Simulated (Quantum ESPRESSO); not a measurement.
# CdF2 (invented, CdI2 type): band edges, effective masses and transport, part 4 of 6

Aim: where do the bands of CdF2 (invented, CdI2 type) have their extrema, how heavy are electrons and holes, and what Seebeck coefficient follows?

Quantum ESPRESSO 7.5; DFT PBE, scalar-relativistic, plane waves, GBRV ultrasoft pseudopotentials.

So far, gap on the ground-state mesh (eV): step 2 (a first look on a coarse mesh) 3.17; step 3 (relaxation) 3.25. The relaxed cell has a = 3.547, c = 4.636 Å (conventional setting).

### Step 5. Band mesh and path

A mesh of 18×18×10 points at fixed density shows where the extrema lie and feeds the interpolation.

nscf.in

```
&control
  verbosity = 'high'
   calculation = 'nscf'
   prefix = 'x'
   outdir = './tmp'
   pseudo_dir = './pseudo'
/
&system
  nbnd = 22
   ibrav = 0
   nat = 3
   ntyp = 2
   ecutwfc = 45.0
   ecutrho = 270.0
   occupations = 'fixed'
/
&electrons
  diago_full_acc = .true.
  diago_thr_init = 1.0d-9
   conv_thr = 1.0d-12
   mixing_beta = 0.7
   electron_maxstep = 100
/
ATOMIC_SPECIES
 Cd    112.4140  Cd.upf
 F      18.9984  F.upf
CELL_PARAMETERS angstrom
     3.546731474    0.000000000    0.000000000
    -1.773365737    3.071559557    0.000000000
     0.000000000    0.000000000    4.636120192
ATOMIC_POSITIONS crystal
 Cd     0.000000000   0.000000000   0.000000000
 F      0.333333333   0.666666667   0.216182014
 F      0.666666667   0.333333333   0.783817986
K_POINTS automatic
 18 18 10 0 0 0
```

Launch:

```sh
$ OMP_NUM_THREADS=1 mpirun -n 4 pw.x -nk 4 -in nscf.in > nscf.out
```

What it wrote:

```text
[banner, memory and clock lines left out]
Program PWSCF v.7.5

     Atomic positions and unit cell read from directory:
     ./tmp/x.save/

     Message from routine setup:
     using ibrav=0 with symmetry is DISCOURAGED, use correct ibrav instead

     G-vector sticks info

     bravais-lattice index     =            0
     lattice parameter (alat)  =       6.7024  a.u.
     unit-cell volume          =     340.8306 (a.u.)^3
     number of atoms/cell      =            3
     number of atomic types    =            2
     number of electrons       =        26.00
     number of Kohn-Sham states=           22
     kinetic-energy cutoff     =      45.0000  Ry
     charge density cutoff     =     270.0000  Ry
     Exchange-correlation=  SLA  PW   PBX  PBC
                           (   1   4   3   4   0   0   0)

     celldm(1)=   6.702351  celldm(2)=   0.000000  celldm(3)=   0.000000
     celldm(4)=   0.000000  celldm(5)=   0.000000  celldm(6)=   0.000000

     crystal axes: (cart. coord. in units of alat)
               a(1) = (   1.000000   0.000000   0.000000 )
               a(2) = (  -0.500000   0.866025   0.000000 )
               a(3) = (   0.000000   0.000000   1.307153 )

     reciprocal axes: (cart. coord. in units 2 pi/alat)
               b(1) = (  1.000000  0.577350 -0.000000 )
               b(2) = (  0.000000  1.154701  0.000000 )
               b(3) = (  0.000000 -0.000000  0.765021 )

     PseudoPot. # 1 for Cd read from file:
     ./pseudo/Cd.upf
     Pseudo is Ultrasoft + core correction, Zval = 12.0
     Using radial grid of  889 points,  6 beta functions with:
                l(1) =   0
                l(2) =   0
                l(3) =   1
                l(4) =   1
                l(5) =   2
                l(6) =   2
     Q(r) pseudized with  6 coefficients,  rinner =    1.000   1.000   1.000
                                                       1.000   1.000

     PseudoPot. # 2 for F  read from file:
     ./pseudo/F.upf
     Pseudo is Ultrasoft, Zval =  7.0
     Using radial grid of  799 points,  4 beta functions with:
                l(1) =   0
                l(2) =   0
                l(3) =   1
                l(4) =   1
     Q(r) pseudized with  8 coefficients,  rinner =    0.950   0.950   0.950

     atomic species   valence    mass     pseudopotential
     Cd               12.00   112.41400     Cd( 1.00)
     F                 7.00    18.99840     F ( 1.00)

     12 Sym. Ops., with inversion, found

   Cartesian axes

     site n.     atom                  positions (alat units)
         1        Cd     tau(   1) = (   0.0000000   0.0000000   0.0000000  )
         2        F      tau(   2) = (  -0.0000000   0.5773503   0.2825829  )
         3        F      tau(   3) = (   0.5000000   0.2886751   1.0245699  )

   Crystallographic axes

     site n.     atom                  positions (cryst. coord.)
         1        Cd     tau(   1) = (  0.0000000  0.0000000  0.0000000  )
         2        F      tau(   2) = (  0.3333333  0.6666667  0.2161820  )
         3        F      tau(   3) = (  0.6666667  0.3333333  0.7838180  )

     number of k points=   330
                       cart. coord. in units 2pi/alat
        k(    1) = (   0.0000000   0.0000000   0.0000000), wk =   0.0006173
        k(    2) = (   0.0000000   0.0000000   0.0765021), wk =   0.0012346
        k(    3) = (   0.0000000   0.0000000   0.1530043), wk =   0.0012346
        k(    4) = (   0.0000000   0.0000000   0.2295064), wk =   0.0012346
        k(    5) = (   0.0000000   0.0000000   0.3060086), wk =   0.0012346
        k(    6) = (   0.0000000   0.0000000  -0.3825107), wk =   0.0006173
        [...]

                       cryst. coord.
        k(    1) = (   0.0000000   0.0000000   0.0000000), wk =   0.0006173
        k(    2) = (   0.0000000   0.0000000   0.1000000), wk =   0.0012346
        k(    3) = (   0.0000000   0.0000000   0.2000000), wk =   0.0012346
        k(    4) = (   0.0000000   0.0000000   0.3000000), wk =   0.0012346
        k(    5) = (   0.0000000   0.0000000   0.4000000), wk =   0.0012346
        k(    6) = (   0.0000000   0.0000000  -0.5000000), wk =   0.0006173
        [...]

     Dense  grid:    25539 G-vectors     FFT dimensions: (  36,  36,  45)

     Smooth grid:    13867 G-vectors     FFT dimensions: (  30,  30,  40)

     Dynamical RAM for                 wfc:       0.58 MB

     Dynamical RAM for     wfc (w. buffer):       0.58 MB

     Dynamical RAM for           str. fact:       0.78 MB

     Dynamical RAM for           local pot:       0.00 MB

     Dynamical RAM for          nlocal pot:       0.90 MB

     Dynamical RAM for                qrad:       2.64 MB

     Dynamical RAM for          rho,v,vnew:       2.50 MB

     Dynamical RAM for           G-vectors:       1.57 MB

     Dynamical RAM for          h,s,v(r/c):       0.09 MB

     Dynamical RAM for          <psi|beta>:       0.01 MB

     Dynamical RAM for                 psi:       1.17 MB

     Dynamical RAM for                hpsi:       1.17 MB

     Dynamical RAM for                spsi:       1.17 MB

     Dynamical RAM for      wfcinit/wfcrot:       1.18 MB

     Dynamical RAM for           addusdens:      18.61 MB

     The potential is recalculated from file :
     ./tmp/x.save/charge-density

     negative rho (up, down):  2.247E-02 0.000E+00
     Starting wfcs are   17 randomized atomic wfcs +    5 random wfcs

     Band Structure Calculation
     Davidson diagonalization with overlap

     Computing kpt #:     1  of    83 on this pool

     Computing kpt #:     2  of    83 on this pool

     Computing kpt #:     3  of    83 on this pool

     Computing kpt #:     4  of    83 on this pool

     Computing kpt #:     5  of    83 on this pool

     Computing kpt #:     6  of    83 on this pool

     Computing kpt #:     7  of    83 on this pool

     Computing kpt #:     8  of    83 on this pool

     Computing kpt #:     9  of    83 on this pool

     Computing kpt #:    10  of    83 on this pool

     Computing kpt #:    11  of    83 on this pool

     Computing kpt #:    12  of    83 on this pool

     Computing kpt #:    13  of    83 on this pool

     Computing kpt #:    14  of    83 on this pool

     Computing kpt #:    15  of    83 on this pool

     Computing kpt #:    16  of    83 on this pool

[...]
Computing kpt #:    76  of    83 on this pool

     Computing kpt #:    77  of    83 on this pool

     Computing kpt #:    78  of    83 on this pool

     Computing kpt #:    79  of    83 on this pool

     Computing kpt #:    80  of    83 on this pool

     Computing kpt #:    81  of    83 on this pool

     Computing kpt #:    82  of    83 on this pool

     Computing kpt #:    83  of    83 on this pool

     ethr =  1.00E-09,  avg # of iterations = 36.5

     End of band structure calculation

          k = 0.0000 0.0000 0.0000 (  1729 PWs)   bands (ev):

   -18.5715 -18.0641  -3.7800  -3.7800  -3.4345  -2.8040  -2.8040   0.0144
     0.4950   0.4950   1.1298   1.6199   1.6199   4.9344  10.8067  14.5291
    16.5025  16.5025  21.1097  21.5426  22.1369  22.1369

          k = 0.0000 0.0000 0.0765 (  1729 PWs)   bands (ev):

   -18.5664 -18.0695  -3.7794  -3.7794  -3.4240  -2.8046  -2.8046   0.0196
     0.4898   0.4898   1.0691   1.6258   1.6258   5.0405  10.5755  14.8096
    16.5174  16.5174  21.0455  21.7079  21.9883  21.9883

          k = 0.0000 0.0000 0.1530 (  1723 PWs)   bands (ev):

   -18.5524 -18.0843  -3.7778  -3.7778  -3.3962  -2.8060  -2.8060   0.0362
     0.4762   0.4762   0.9145   1.6410   1.6410   5.3277  10.0346  15.5018
    16.5578  16.5578  20.9879  21.6516  21.6516  22.0282

          k = 0.0000 0.0000 0.2295 (  1723 PWs)   bands (ev):

   -18.5338 -18.1038  -3.7758  -3.7758  -3.3608  -2.8077  -2.8077   0.0666
     0.4598   0.4598   0.7257   1.6594   1.6594   5.7194   9.4119  16.3802
    16.6110  16.6110  20.9943  21.2994  21.2994  22.3323

     [... levels at further points cut ...]
          k =-0.2778 0.5453-0.3060 (  1733 PWs)   bands (ev):

   -18.2573 -18.2366  -3.2861  -3.2269  -2.8987  -2.8487  -2.7621  -1.1765
    -0.3050  -0.1730   0.1684   1.4411   1.5235   9.4564  11.7421  12.7051
    13.6599  15.4573  16.2433  21.1019  22.6140  23.4089

     highest occupied, lowest unoccupied level (ev):     1.6794    4.9344

     XML data file, pseudopotentials, collected wavefunctions
```

It took 34 s on 4 MPI ranks of Arm Neoverse V2, shared host; peak memory 0.09 GiB.

This step gave:

```
gap on the band mesh : 3.255 eV
```

### Step 6. Bands along a path

Eigenvalues along a path through the zone show the dispersion between the points of the mesh.

A path through the symmetry points, for the eye.

bands.in, as its differences from nscf.in of step 5:

```diff
@@ -2,3 +2,3 @@
   verbosity = 'high'
-   calculation = 'nscf'
+   calculation = 'bands'
    prefix = 'x'
@@ -34,3 +34,12 @@
  F      0.666666667   0.333333333   0.783817986
-K_POINTS automatic
- 18 18 10 0 0 0
+K_POINTS crystal
+ 75
+   0.000000000  0.000000000  0.000000000 1
+   0.062500000  0.000000000  0.000000000 1
+   0.125000000  0.000000000  0.000000000 1
+   0.187500000  0.000000000  0.000000000 1
+   0.250000000  0.000000000  0.000000000 1
+   0.312500000  0.000000000  0.000000000 1
+   0.375000000  0.000000000  0.000000000 1
+   0.437500000  0.000000000  0.000000000 1
+      [... 67 more points cut here ...]
```

Launch:

```sh
$ OMP_NUM_THREADS=1 mpirun -n 4 pw.x -nk 4 -in bands.in > bands.out
```

What it wrote:

```text
[banner, memory and clock lines left out]
Program PWSCF v.7.5

     Atomic positions and unit cell read from directory:
     ./tmp/x.save/

     Message from routine setup:
     using ibrav=0 with symmetry is DISCOURAGED, use correct ibrav instead

     G-vector sticks info

     bravais-lattice index     =            0
     lattice parameter (alat)  =       6.7024  a.u.
     unit-cell volume          =     340.8306 (a.u.)^3
     number of atoms/cell      =            3
     number of atomic types    =            2
     number of electrons       =        26.00
     number of Kohn-Sham states=           22
     kinetic-energy cutoff     =      45.0000  Ry
     charge density cutoff     =     270.0000  Ry
     Exchange-correlation=  SLA  PW   PBX  PBC
                           (   1   4   3   4   0   0   0)

     celldm(1)=   6.702351  celldm(2)=   0.000000  celldm(3)=   0.000000
     celldm(4)=   0.000000  celldm(5)=   0.000000  celldm(6)=   0.000000

     crystal axes: (cart. coord. in units of alat)
               a(1) = (   1.000000   0.000000   0.000000 )
               a(2) = (  -0.500000   0.866025   0.000000 )
               a(3) = (   0.000000   0.000000   1.307153 )

     reciprocal axes: (cart. coord. in units 2 pi/alat)
               b(1) = (  1.000000  0.577350 -0.000000 )
               b(2) = (  0.000000  1.154701  0.000000 )
               b(3) = (  0.000000 -0.000000  0.765021 )

     PseudoPot. # 1 for Cd read from file:
     ./pseudo/Cd.upf
     Pseudo is Ultrasoft + core correction, Zval = 12.0
     Using radial grid of  889 points,  6 beta functions with:
                l(1) =   0
                l(2) =   0
                l(3) =   1
                l(4) =   1
                l(5) =   2
                l(6) =   2
     Q(r) pseudized with  6 coefficients,  rinner =    1.000   1.000   1.000
                                                       1.000   1.000

     PseudoPot. # 2 for F  read from file:
     ./pseudo/F.upf
     Pseudo is Ultrasoft, Zval =  7.0
     Using radial grid of  799 points,  4 beta functions with:
                l(1) =   0
                l(2) =   0
                l(3) =   1
                l(4) =   1
     Q(r) pseudized with  8 coefficients,  rinner =    0.950   0.950   0.950

     atomic species   valence    mass     pseudopotential
     Cd               12.00   112.41400     Cd( 1.00)
     F                 7.00    18.99840     F ( 1.00)

     12 Sym. Ops., with inversion, found

   Cartesian axes

     site n.     atom                  positions (alat units)
         1        Cd     tau(   1) = (   0.0000000   0.0000000   0.0000000  )
         2        F      tau(   2) = (  -0.0000000   0.5773503   0.2825829  )
         3        F      tau(   3) = (   0.5000000   0.2886751   1.0245699  )

   Crystallographic axes

     site n.     atom                  positions (cryst. coord.)
         1        Cd     tau(   1) = (  0.0000000  0.0000000  0.0000000  )
         2        F      tau(   2) = (  0.3333333  0.6666667  0.2161820  )
         3        F      tau(   3) = (  0.6666667  0.3333333  0.7838180  )

     number of k points=    75
                       cart. coord. in units 2pi/alat
        k(    1) = (   0.0000000   0.0000000   0.0000000), wk =   0.0266667
        k(    2) = (   0.0625000   0.0360844   0.0000000), wk =   0.0266667
        k(    3) = (   0.1250000   0.0721688   0.0000000), wk =   0.0266667
        k(    4) = (   0.1875000   0.1082532   0.0000000), wk =   0.0266667
        k(    5) = (   0.2500000   0.1443376   0.0000000), wk =   0.0266667
        k(    6) = (   0.3125000   0.1804220   0.0000000), wk =   0.0266667
        [...]

                       cryst. coord.
        k(    1) = (   0.0000000   0.0000000   0.0000000), wk =   0.0266667
        k(    2) = (   0.0625000   0.0000000   0.0000000), wk =   0.0266667
        k(    3) = (   0.1250000   0.0000000   0.0000000), wk =   0.0266667
        k(    4) = (   0.1875000   0.0000000   0.0000000), wk =   0.0266667
        k(    5) = (   0.2500000   0.0000000   0.0000000), wk =   0.0266667
        k(    6) = (   0.3125000  -0.0000000   0.0000000), wk =   0.0266667
        [...]

     Dense  grid:    25539 G-vectors     FFT dimensions: (  36,  36,  45)

     Smooth grid:    13867 G-vectors     FFT dimensions: (  30,  30,  40)

     Dynamical RAM for                 wfc:       0.58 MB

     Dynamical RAM for     wfc (w. buffer):       0.58 MB

     Dynamical RAM for           str. fact:       0.78 MB

     Dynamical RAM for           local pot:       0.00 MB

     Dynamical RAM for          nlocal pot:       0.90 MB

     Dynamical RAM for                qrad:       2.64 MB

     Dynamical RAM for          rho,v,vnew:       2.50 MB

     Dynamical RAM for           G-vectors:       1.57 MB

     Dynamical RAM for          h,s,v(r/c):       0.09 MB

     Dynamical RAM for          <psi|beta>:       0.01 MB

     Dynamical RAM for                 psi:       1.17 MB

     Dynamical RAM for                hpsi:       1.17 MB

     Dynamical RAM for                spsi:       1.17 MB

     Dynamical RAM for      wfcinit/wfcrot:       1.18 MB

     Dynamical RAM for           addusdens:      18.61 MB

     The potential is recalculated from file :
     ./tmp/x.save/charge-density

     negative rho (up, down):  2.247E-02 0.000E+00
     Starting wfcs are   17 randomized atomic wfcs +    5 random wfcs

     Band Structure Calculation
     Davidson diagonalization with overlap

     Computing kpt #:     1  of    19 on this pool

     Computing kpt #:     2  of    19 on this pool

     Computing kpt #:     3  of    19 on this pool

     Computing kpt #:     4  of    19 on this pool

     Computing kpt #:     5  of    19 on this pool

     Computing kpt #:     6  of    19 on this pool

     Computing kpt #:     7  of    19 on this pool

     Computing kpt #:     8  of    19 on this pool

     Computing kpt #:     9  of    19 on this pool

     Computing kpt #:    10  of    19 on this pool

     Computing kpt #:    11  of    19 on this pool

     Computing kpt #:    12  of    19 on this pool

     Computing kpt #:    13  of    19 on this pool

     Computing kpt #:    14  of    19 on this pool

     Computing kpt #:    15  of    19 on this pool

     Computing kpt #:    16  of    19 on this pool

     Computing kpt #:    17  of    19 on this pool

     Computing kpt #:    18  of    19 on this pool

     Computing kpt #:    19  of    19 on this pool

     ethr =  1.00E-09,  avg # of iterations = 35.4

     End of band structure calculation

          k = 0.0000 0.0000 0.0000 (  1729 PWs)   bands (ev):

   -18.5715 -18.0641  -3.7800  -3.7800  -3.4345  -2.8040  -2.8040   0.0144
     0.4950   0.4950   1.1298   1.6199   1.6199   4.9344  10.8067  14.5291
    16.5025  16.5025  21.1097  21.5426  22.1369  22.1369

          k = 0.0625 0.0361 0.0000 (  1733 PWs)   bands (ev):

   -18.5631 -18.0680  -3.7617  -3.7556  -3.4168  -2.8165  -2.8097  -0.0432
     0.4654   0.4792   1.1295   1.5802   1.6141   5.0641  10.9046  14.5201
    16.1747  16.5162  20.6634  21.4566  22.2027  23.0883

          k = 0.1250 0.0722 0.0000 (  1729 PWs)   bands (ev):

   -18.5389 -18.0792  -3.7100  -3.6851  -3.3660  -2.8519  -2.8231  -0.2015
     0.3962   0.4275   1.1152   1.4748   1.6024   5.4261  11.1861  14.4386
    15.5000  16.5525  19.6315  21.8663  22.3927  23.1848

          k = 0.1875 0.1083 0.0000 (  1721 PWs)   bands (ev):

   -18.5016 -18.0969  -3.6347  -3.5789  -3.2874  -2.9029  -2.8345  -0.4100
     0.3023   0.3322   1.0343   1.3715   1.5968   5.9585  11.6182  14.0087
    15.0753  16.5989  18.6886  21.0914  22.4331  22.8534

     [... levels at further points cut ...]
          k = 0.3333 0.5774 0.0000 (  1773 PWs)   bands (ev):

   -18.2472 -18.2472  -3.2243  -3.2243  -2.8542  -2.8542  -2.8300  -1.3960
     0.0076   0.0076   0.2676   1.2266   1.2266   9.2346  12.4476  12.4476
    14.5199  15.9628  17.7632  17.7632  20.3097  20.3097

     XML data file, pseudopotentials, collected wavefunctions
```

Wall time 8.3 s (4 MPI ranks); peak memory 0.09 GiB; 33 s of CPU time.

The electronic bands at the labelled points (eV, zero at the Fermi or highest occupied level of the dense run; v1 is the highest filled band, c1 the lowest empty one):

| point | v4 | v3 | v2 | v1 | c1 | c2 |
| --- | --- | --- | --- | --- | --- | --- |
| Γ | -1.18 | -0.55 | -0.06 | -0.06 | 3.25 | 9.13 |
| halfway | -1.49 | -0.82 | -0.34 | -0.07 | 4.92 | 10.47 |
| M | -1.99 | -1.24 | -0.33 | 0.00 | 7.17 | 9.03 |
| halfway | -1.78 | -1.24 | -0.38 | -0.26 | 7.33 | 9.55 |
| K | -1.67 | -1.41 | -0.45 | -0.45 | 7.55 | 10.77 |
| halfway | -1.53 | -0.79 | -0.30 | -0.28 | 5.35 | 10.86 |
| Γ | -1.18 | -0.55 | -0.06 | -0.06 | 3.25 | 9.13 |
| halfway | -1.21 | -0.86 | -0.03 | -0.03 | 3.84 | 8.04 |
| A | -1.24 | -1.19 | 0.00 | 0.00 | 4.59 | 6.98 |
| halfway | -1.41 | -0.83 | -0.53 | -0.11 | 5.79 | 8.03 |
| L | -1.87 | -0.92 | -0.36 | -0.10 | 7.43 | 9.14 |
| halfway | -1.85 | -1.19 | -0.28 | -0.12 | 7.63 | 9.55 |
| H | -1.90 | -1.65 | -0.17 | -0.17 | 7.89 | 9.97 |
| halfway | -1.35 | -0.86 | -0.64 | -0.10 | 6.13 | 8.34 |
| A | -1.24 | -1.19 | 0.00 | 0.00 | 4.59 | 6.98 |
| jump to L | -1.87 | -0.92 | -0.36 | -0.10 | 7.43 | 9.14 |
| halfway | -1.93 | -1.09 | -0.32 | -0.05 | 7.27 | 9.27 |
| M | -1.99 | -1.24 | -0.33 | 0.00 | 7.17 | 9.03 |
| jump to H | -1.90 | -1.65 | -0.17 | -0.17 | 7.89 | 9.97 |
| halfway | -1.80 | -1.52 | -0.30 | -0.30 | 7.69 | 10.96 |
| K | -1.67 | -1.41 | -0.45 | -0.45 | 7.55 | 10.77 |

On this path the gap is indirect, 3.25 eV, with the valence top at A and the conduction bottom at Γ. The least direct gap is 3.31 eV.

[end of part 4 of 6]

[Launcher and loader lines and one remark on files are left out of these logs.]

[Logs are printed without paths, hosts, clocks, repeated set-up lines and the standing remarks that a program may print on its own settings, such as how far it seeks lower states.]

[Hosts, paths, dates, database ids (printed as entryN), source tags and the programs' standing remarks are cut or masked in the printed files.]
